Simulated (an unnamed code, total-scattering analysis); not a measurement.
# Reading the total scattering of a disordered sample

The sample: MgCl2 (Mg 33.3, Cl 66.7 atom %) at 1050 K, fixed volume, ρ₀ = 0.0317 Å⁻³. The data come from ab initio molecular dynamics with the unnamed code (PBE-D3(BJ), plane waves, PAW default files, Langevin thermostat, no spin, fixed volume), at a lowered cutoff of 330 eV. The average runs over 0.93 ps of 72 atoms, so shells between rare elements are rough. Mean temperature 1030 K, largest m.s.d. 1.63 Å², energy drift -7 meV an atom (last third less first, no steady trend), Langevin friction 10 ps⁻¹; the first quarter of the run is discarded. Preparation: a classical melt of SiO2 with the elements renamed and the cell rescaled, then 0.3 ps at 1560 K with a cheaper basis and a friction of 10 ps⁻¹ (mean temperature of the first stage 1895 K), too short to forget the start in full. So short a stretch relaxes bonds and nearest shells but still remembers its start. It is a liquid as far as so short a run tells.

The totals are in Faber–Ziman form. Below 4 Å⁻¹ the partials are summed on the cell's own reciprocal vectors (from 0.48 Å⁻¹) and folded with a Gaussian of σ = 0.10 Å⁻¹; above it they are transforms of g(r) out to 8.9 Å, tapered over the last 40 %. The fold lowers sharp peaks, and with so few vectors their positions are good to about 0.1 Å⁻¹. X-rays take neutral-atom form factors, neutrons coherent lengths (Mg 5.375, Cl 9.5792 fm). G(r) = 4πrρ₀[g(r) − 1] carries the resolution of a Lorch-windowed transform up to 20 Å⁻¹. The patterns are simulated, not measured. The cell is small: beyond half the box only the part of each shell inside it is counted, and low-Q values rest on few vectors.

X-ray, Q (Å⁻¹) and value: 0.6 0.21, 0.9 0.30, 1.2 0.52, 1.5 0.42, 1.8 0.84, 2.1 1.15, 2.4 0.95, 2.7 0.84, 3.0 1.01, 3.3 1.23, 3.6 1.30, 3.9 1.09, 4.2 0.85, 4.5 0.78, 4.8 0.84, 5.1 0.97, 5.4 1.08, 5.7 1.12, 6.0 1.09, 6.3 1.04, 6.6 0.98, 6.9 0.94, 7.2 0.93, 7.5 0.96, 7.8 1.00, 8.1 1.02, 8.4 1.04, 8.7 1.04, 9.0 1.02, 9.3 0.99, 9.6 0.98, 9.9 0.98, 10.2 0.97, 10.5 0.99, 10.8 1.02, 11.1 1.02, 11.4 1.01, 11.7 1.01, 12.0 1.00

neutron, Q (Å⁻¹) and value: 0.6 0.17, 0.9 0.25, 1.2 0.44, 1.5 0.37, 1.8 0.90, 2.1 1.29, 2.4 0.95, 2.7 0.80, 3.0 0.95, 3.3 1.18, 3.6 1.29, 3.9 1.11, 4.2 0.87, 4.5 0.79, 4.8 0.85, 5.1 0.97, 5.4 1.08, 5.7 1.11, 6.0 1.08, 6.3 1.03, 6.6 0.98, 6.9 0.94, 7.2 0.94, 7.5 0.96, 7.8 1.00, 8.1 1.02, 8.4 1.04, 8.7 1.04, 9.0 1.02, 9.3 0.99, 9.6 0.98, 9.9 0.98, 10.2 0.97, 10.5 0.99, 10.8 1.02, 11.1 1.02, 11.4 1.01, 11.7 1.01, 12.0 1.00

G(r):

```tsv
r (Å)	X-ray	neutron
1.0	-0.39	-0.39
1.1	-0.43	-0.43
1.2	-0.47	-0.47
1.3	-0.51	-0.51
1.4	-0.56	-0.55
1.5	-0.61	-0.59
1.6	-0.66	-0.63
1.7	-0.72	-0.67
1.8	-0.76	-0.70
1.9	-0.77	-0.75
2.0	-0.69	-0.72
2.1	-0.37	-0.46
2.2	0.28	0.13
2.3	0.93	0.74
2.4	1.12	0.92
2.5	0.80	0.59
2.6	0.21	0.02
2.7	-0.31	-0.45
2.8	-0.63	-0.71
2.9	-0.80	-0.82
3.0	-0.81	-0.79
3.1	-0.69	-0.64
3.2	-0.47	-0.40
3.3	-0.19	-0.09
3.4	0.11	0.24
3.5	0.39	0.54
3.6	0.59	0.76
3.7	0.69	0.86
3.8	0.71	0.87
3.9	0.69	0.82
4.0	0.64	0.74
4.1	0.51	0.58
4.2	0.32	0.35
4.3	0.11	0.12
4.4	-0.06	-0.07
4.5	-0.18	-0.21
4.6	-0.27	-0.31
4.7	-0.34	-0.38
4.8	-0.39	-0.43
4.9	-0.42	-0.45
5.0	-0.41	-0.44
5.1	-0.35	-0.39
5.2	-0.26	-0.30
5.3	-0.18	-0.23
5.4	-0.14	-0.19
5.5	-0.12	-0.18
5.6	-0.07	-0.13
5.7	0.01	-0.05
5.8	0.10	0.03
5.9	0.15	0.10
6.0	0.17	0.13
```

**Question.** Which pairs make the maxima of G(r) below 4.5 Å, and what can the data say of the number of neighbours?

Each pair enters with the weight ci cj fi fj (2 − δij)/⟨f⟩², taking f = Z for X-rays at Q = 0: Cl–Cl 0.55 / 0.61; Mg–Cl 0.39 / 0.34; Mg–Mg 0.07 / 0.05 (X-ray / neutron).

| radiation | maximum (Å) | G (Å⁻²) | pairs that make it (share of the curvature of G, each pair at the same resolution) |
| --- | --- | --- | --- |
| X-ray | 2.39 | 1.14 | Mg–Cl 100 % |
| X-ray | 3.79 | 0.71 | Cl–Cl 98 % |
| neutron | 2.38 | 0.94 | Mg–Cl 100 % |
| neutron | 3.76 | 0.87 | Cl–Cl 100 % |

The first neutron peak is mostly one pair, so its area estimates the neighbours: ∫ r [G + 4πρ₀r] dr from 1.90 to 3.10 Å is 2.34, and times c(Cl)/weight = 0.667/0.342 gives 4.6 Cl around each Mg; the count from the coordinates is 4.52.

From the coordinates:

| pair | first peak (Å) | g there | first minimum (Å) | g there | neighbours |
| --- | --- | --- | --- | --- | --- |
| Mg–Cl | 2.35 | 6.9 | 3.42 | 0.24 | 4.5 Cl per Mg, 2.3 Mg per Cl |
| Cl–Cl | 3.75 | 2.4 | 5.04 | 0.59 | 11.1 |
| Mg–Mg | 4.06 | 2.1 | 5.20 | 0.69 | 5.3 |

Bonded neighbours (only these pairs count: cutoffs Mg–Cl 3.42 Å): Mg: 3 1.4 %, 4 56 %, 5 33 %, 6 8.9 %; Cl: 2 76 %, 3 24 %, 4 0.6 %. Cl–Mg–Cl peak at 98° and Mg–Cl–Mg peak at 110°. These counts come from 15 frames.

Unlike atoms are nearest: the pair functions peak at 2.35 Å (Mg–Cl) and 3.75 Å (Cl–Cl). The ratio of these peaks, 1.59 (±0.04), compares with 1.73 for a triangle, 1.63 for a tetrahedron and 1.41 for an octahedron, and Mg has 4.5 anions.

Wall times in the study that this comes from, which may hold more runs than are used here (unnamed code, PBE-D3(BJ), MgCl2, 72 atoms, k-mesh 1×1×1), all on 4 threads of Arm Neoverse V2, shared host:

| run | cutoff | wall time |
| --- | --- | --- |
| dynamics stopped short of 137 steps | 320 eV | 16 min |
| dynamics stopped short of 534 steps | 330 eV | 67 min |

[Logs are printed without paths, hosts, clocks, repeated set-up lines and the standing remarks that a program may print on its own settings, such as how far it seeks lower states.]
